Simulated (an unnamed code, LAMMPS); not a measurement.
**A faulty run on amorphous polythiophene (as short chains C22S5H16) at 500 K (86 atoms)**

Program: the unnamed code. The cell: 44 C, 10 S and 32 H.

Contents of input.yaml:

```yaml
crystal:
  lattice:
    - [10.82419, 0.0, 0.0]
    - [0.0, 10.82419, 0.0]
    - [0.0, 0.0, 10.82419]
  atoms:
    - { symbol: C, position: [0.62602, 0.5487, 0.2525] }
    - { symbol: C, position: [0.52437, 0.64848, 0.25412] }
    - { symbol: C, position: [0.48296, 0.72803, 0.33813] }
    - { symbol: C, position: [0.38018, 0.80329, 0.29836] }
    - { symbol: C, position: [0.34142, 0.77252, 0.18685] }
    - { symbol: S, position: [0.42771, 0.64731, 0.13366] }
    - { symbol: C, position: [0.251, 0.83912, 0.11595] }
    - { symbol: C, position: [0.20518, 0.95606, 0.14462] }
    - { symbol: C, position: [0.12204, 0.99594, 0.04585] }
    - { symbol: C, position: [0.12313, 0.91202, 0.94602] }
    - { symbol: S, position: [0.22899, 0.79767, 0.96466] }
    - { symbol: C, position: [0.06154, 0.93896, 0.83028] }
    - { symbol: C, position: [0.97502, 0.02486, 0.81221] }
    - { symbol: C, position: [0.92398, 0.01582, 0.69171] }
    - { symbol: C, position: [0.98006, 0.93656, 0.61677] }
    - { symbol: S, position: [0.09473, 0.86524, 0.69473] }
    - { symbol: C, position: [0.94513, 0.9, 0.49576] }
    - { symbol: C, position: [0.01251, 0.82672, 0.41733] }
    [... 62 atom lines left out ...]
    - { symbol: H, position: [0.50257, 0.65011, 0.72994] }
    - { symbol: H, position: [0.42543, 0.56156, 0.545] }
    - { symbol: H, position: [0.18036, 0.59235, 0.45972] }
    - { symbol: H, position: [0.95707, 0.54847, 0.54141] }
    - { symbol: H, position: [0.97405, 0.40268, 0.53679] }
    - { symbol: H, position: [0.94241, 0.4684, 0.68528] }
kpoints:
  mp_grid: { grid: [1, 1, 1] }
hamiltonian:
  xc: pbe
  dispersion: d3bj
scf:
  occupations: { method: fixed }
  max_iter: 60
output:
  forces: true
basis:
  ecutwfc: "20 eV"
```

On the command line:

```
dft run input.yaml --threads 4 --pin off --max-ram 8192MiB --backend cpu --events-out ev --progress --plain --runs-dir out
```

Numbers of over 12 decimals in the logs are rounded to 6 here.

Log:

```text
Warning: basis.ecutwfc = 20 eV is below the records' recommended 420 eV, and the density's cutoff is lower with it unless basis.ecutrho_ratio is high enough to keep the records' density cutoff: compare with a run at a higher cutoff
Engine: dft, aarch64-unknown-linux-gnu
Pseudopotentials: kind: paw
Pseudopotential: C, paw, valence charge 4, recommended cutoff 420 eV (normal), C.paw
Pseudopotential: S, paw, valence charge 6, recommended cutoff 420 eV (normal), S.paw
Pseudopotential: H, paw, valence charge 1, recommended cutoff 420 eV (normal), H.paw
[... 5 lines on functional and potentials left out ...]
Crystal: 86 atoms, lattice volume = 1268.196 Å³
Basis set: ecut = 20 eV, 251 PW (Γ), exchange–correlation on 32×32×32 points (8 copies of the dense FFT grid, shifted against one another)
Bands: 220, of which v1, the nominal top of the filled ones, is band 134 counted from 1 (133 counted from 0)
Symmetry: 1 space group operations
Space group: P1 (ITA 1), of the structure as read, at distance tolerance 1.1e-4 Å
k-points: 1
[... 7 lines on functional and potentials left out ...]
Initial density: superposition of atomic densities (neutral atoms: chi_scale 0, normalization atom), corrected by the library's trained network
Initial wavefunctions: pseudopotential atomic-orbital guess
Functional: x = pbe(κ = 0.804, μ = 0.219515), c = pbe(β = 0.066725)
SCF iter   1: F=—  HF=-18406.785006 eV  |F-HF|=—  |Δ(HF+E_count)|=         —  Δρ=3.26e-1  dr2=3.82e3  ethr=1.77e-3  ⟨swp⟩=1.0  Hψ=251  notcnv=0
preconditioner: auto → Resta (q_TF=auto, 2.106 Å⁻¹)  ε∞=3.4  [insulator: Δε(μ)=0.103 eV  Ē_g=10.420 eV  n_scr=202 (ndim 8)  ℏωp=16.3 eV  f_vac=0.304  ε∞_Penn≈3.4  vacuum switching on, ρ_ref=7.9e-3 e/Å³]
SCF iter   2: F=—  HF=-17103.119917 eV  |F-HF|=—  |Δ(HF+E_count)|=    1.30e3  Δρ=2.17e-1  dr2=1.64e3  ethr=1.77e-3  ⟨swp⟩=3.0  Hψ=390  notcnv=0  defer=77
SCF iter   3: F=—  HF=-15996.216046 eV  |F-HF|=—  |Δ(HF+E_count)|=    1.11e3  Δρ=5.04e-2  dr2=4.23e2  ethr=1.77e-3  ⟨swp⟩=4.0  Hψ=427  notcnv=0  defer=82
SCF iter   4: F=—  HF=-15900.333587 eV  |F-HF|=—  |Δ(HF+E_count)|=    9.59e1  Δρ=2.24e-2  dr2=2.70e1  ethr=1.77e-3  ⟨swp⟩=3.0  Hψ=356  notcnv=0  defer=84
SCF iter   5: F=—  HF=-15890.282679 eV  |F-HF|=—  |Δ(HF+E_count)|=    1.01e1  Δρ=1.39e-2  dr2=8.18e0  ethr=1.77e-3  ⟨swp⟩=2.0  Hψ=259  notcnv=0  defer=84
SCF iter   6: F=—  HF=-15887.578541 eV  |F-HF|=—  |Δ(HF+E_count)|=    2.70e0  Δρ=4.53e-3  dr2=2.06e0  ethr=1.77e-3  ⟨swp⟩=2.0  Hψ=207  notcnv=0  defer=84
SCF iter   7: F=—  HF=-15887.292579 eV  |F-HF|=—  |Δ(HF+E_count)|=   2.86e-1  Δρ=1.98e-3  dr2=3.31e-1  ethr=7.67e-4  ⟨swp⟩=2.0  Hψ=229  notcnv=0  defer=83
SCF iter   8: F=—  HF=-15887.244371 eV  |F-HF|=—  |Δ(HF+E_count)|=   4.82e-2  Δρ=6.69e-4  dr2=3.89e-2  ethr=1.24e-4  ⟨swp⟩=2.0  Hψ=177  notcnv=0  defer=35
automatic band count: iteration 8 solves 171 bands in place of 220: the levels show a gap, and the empty bands left out lie too high to hold charge; the band table lists the bands solved (type scf.n_extra_bands for more)
SCF iter   9: F=—  HF=-15887.238310 eV  |F-HF|=—  |Δ(HF+E_count)|=   6.06e-3  Δρ=2.94e-4  dr2=7.12e-3  ethr=1.45e-5  ⟨swp⟩=2.0  Hψ=194  notcnv=0  defer=35
SCF iter  10: F=—  HF=-15887.237450 eV  |F-HF|=—  |Δ(HF+E_count)|=   8.61e-4  Δρ=1.25e-4  dr2=1.60e-3  ethr=2.66e-6  ⟨swp⟩=2.0  Hψ=204  notcnv=0  defer=35
SCF iter  11: F=—  HF=-15887.237231 eV  |F-HF|=—  |Δ(HF+E_count)|=   2.18e-4  Δρ=4.76e-5  dr2=2.22e-4  ethr=5.95e-7  ⟨swp⟩=2.0  Hψ=191  notcnv=0  defer=33
SCF iter  12: F=—  HF=-15877.752563 eV  |F-HF|=—  |Δ(HF+E_count)|=    9.48e0  Δρ=7.19e-4  dr2=2.43e-2  ethr=8.28e-8  ⟨swp⟩=5.0  Hψ=512  notcnv=0  defer=35
SCF iter  13: F=—  HF=-15877.752397 eV  |F-HF|=—  |Δ(HF+E_count)|=   1.66e-4  Δρ=7.14e-4  dr2=2.38e-2  ethr=8.28e-8  ⟨swp⟩=1.0  Hψ=141  notcnv=0  defer=35
SCF iter  14: F=—  HF=-15877.751650 eV  |F-HF|=—  |Δ(HF+E_count)|=   7.48e-4  Δρ=6.78e-4  dr2=2.14e-2  ethr=8.28e-8  ⟨swp⟩=2.0  Hψ=162  notcnv=0  defer=35
SCF iter  15: F=—  HF=-15877.750182 eV  |F-HF|=—  |Δ(HF+E_count)|=   1.47e-3  Δρ=6.03e-4  dr2=1.67e-2  ethr=8.28e-8  ⟨swp⟩=2.0  Hψ=206  notcnv=0  defer=35
SCF iter  16: F=—  HF=-15877.746590 eV  |F-HF|=—  |Δ(HF+E_count)|=   3.59e-3  Δρ=3.50e-4  dr2=5.52e-3  ethr=8.28e-8  ⟨swp⟩=3.0  Hψ=297  notcnv=0  defer=35
SCF iter  17: F=—  HF=-15877.745204 eV  |F-HF|=—  |Δ(HF+E_count)|=   1.39e-3  Δρ=1.65e-4  dr2=1.25e-3  ethr=8.28e-8  ⟨swp⟩=3.0  Hψ=271  notcnv=0  defer=35
SCF iter  18: F=—  HF=-15877.744816 eV  |F-HF|=—  |Δ(HF+E_count)|=   3.88e-4  Δρ=3.53e-5  dr2=6.69e-5  ethr=8.28e-8  ⟨swp⟩=3.0  Hψ=248  notcnv=0  defer=35
SCF iter  19: F=—  HF=-15877.744799 eV  |F-HF|=—  |Δ(HF+E_count)|=   1.71e-5  Δρ=1.14e-5  dr2=6.70e-6  ethr=2.50e-8  ⟨swp⟩=2.0  Hψ=169  notcnv=0  defer=35
SCF iter  20: F=-15877.744796 eV  HF=-15877.744796 eV  |F-HF|=6.22e-7  |Δ(HF+E_count)|=   2.21e-6  Δρ=2.63e-6  dr2=7.08e-7  ethr=3.73e-10  ⟨swp⟩=3.0  Hψ=567  notcnv=0
SCF 1 converged in 20 iterations: F = -15877.744796 eV  dr2 = 7.08e-7
[...]
SCF converged after 20 iterations
Free energy (F): -15877.744796 eV
Harris-Foulkes:  -15877.744796 eV  (|F-HF|=6.22e-7)
Internal energy: -15877.744796 eV  (E = F + TS)
E sigma→0 (E₀):  -15877.744796 eV
Fermi energy:    12.659496 eV
--- Per-component energies (eV) ---
  E_band       = -2243.948060
  E_kinetic    = 2911.714679
  E_local      = -5749.389434  (includes V_loc(G=0)·N_el)
  E_nonlocal   = 518.550816
  E_hartree    = 1484.223970
  E_xc         = -2611.073249
  E_vxc        = -2882.972774  (∫ρ·V_xc dr)
  E_paw        = -10080.957743  (= ΣΔE_a)
  E_vpaw       = -47.793045  (= ΣTr[D̂ρ^β])
  E_aug_tail   = 37.490280  (compensation charges beyond the density's cutoff)
  E_ewald      = -2381.949023
  E_disp       = -6.355090  (pairwise vdW)
  E_smearing   = -0.000000  (= −TS)
  E_closure    = -0.000000  (closes the sum)
  Σ components = -15877.744796   (vs F -15877.744796, Δ=0.00e0)
--- Forces (eV/Å), atoms counted from 1 ---
  atom   1  C     32.39772450   -35.25222841    -1.08306525
  atom   2  C     55.87867292   -35.36571558   -10.79482675
  atom   3  C     23.85725767    23.82682643    98.93587680
  atom   4  C    -21.93803235    70.59293928    83.16576554
  atom   5  C    -24.88639781   -15.66258640   -34.95045055
  atom   6  S    -11.61078788   -86.62993417  -127.62088863
  atom   7  C    -12.27426418   -31.60589816    12.77745422
  atom   8  C      4.57336259    70.93165427    72.63624292
  atom   9  C    -48.69598653    80.91515723    27.91149325
  atom  10  C    -21.01463028   -23.02992264   -12.43491792
  atom  11  S     52.81249988  -106.06559679   -87.37640502
  atom  12  C     26.92596829   -28.17065316    19.08918309
  atom  13  C    -46.78093279    82.09471984    58.42924979
  atom  14  C    -82.56410383    61.63550354    -3.09263449
[...]
atom  85  H    -10.01475352   -37.92536180   -29.23486497
  atom  86  H    -24.14998889    -4.45591014    37.30176994
  max |Σ_I F_I| component: 1.87e0 eV/Å
```

It took 1.3 s on 4 threads of Arm Neoverse V2, shared host; peak memory 0.26 GiB; 4 s of CPU time.

Against a sound run (Kohn-Sham DFT, PBE+D3(BJ), PAW (set soft_2), plane waves):

* r.m.s. difference of force components: 46620 meV/Å
* longest difference of force vectors: 160200 meV/Å
* force difference over r.m.s. force: 3828 %

**Question.** What is wrong with this input, and how is it mended?

A cutoff far too low: basis.ecutwfc = "20 eV".

The fix is to take out basis.ecutwfc.

The run converged all the same, so the exit status doesn't show the fault.

[Logs are printed without paths, hosts, clocks, repeated set-up lines and the standing remarks that a program may print on its own settings, such as how far it seeks lower states.]

[Hosts, paths, dates, database ids (printed as entryN), source tags and the programs' standing remarks are cut or masked in the printed files.]
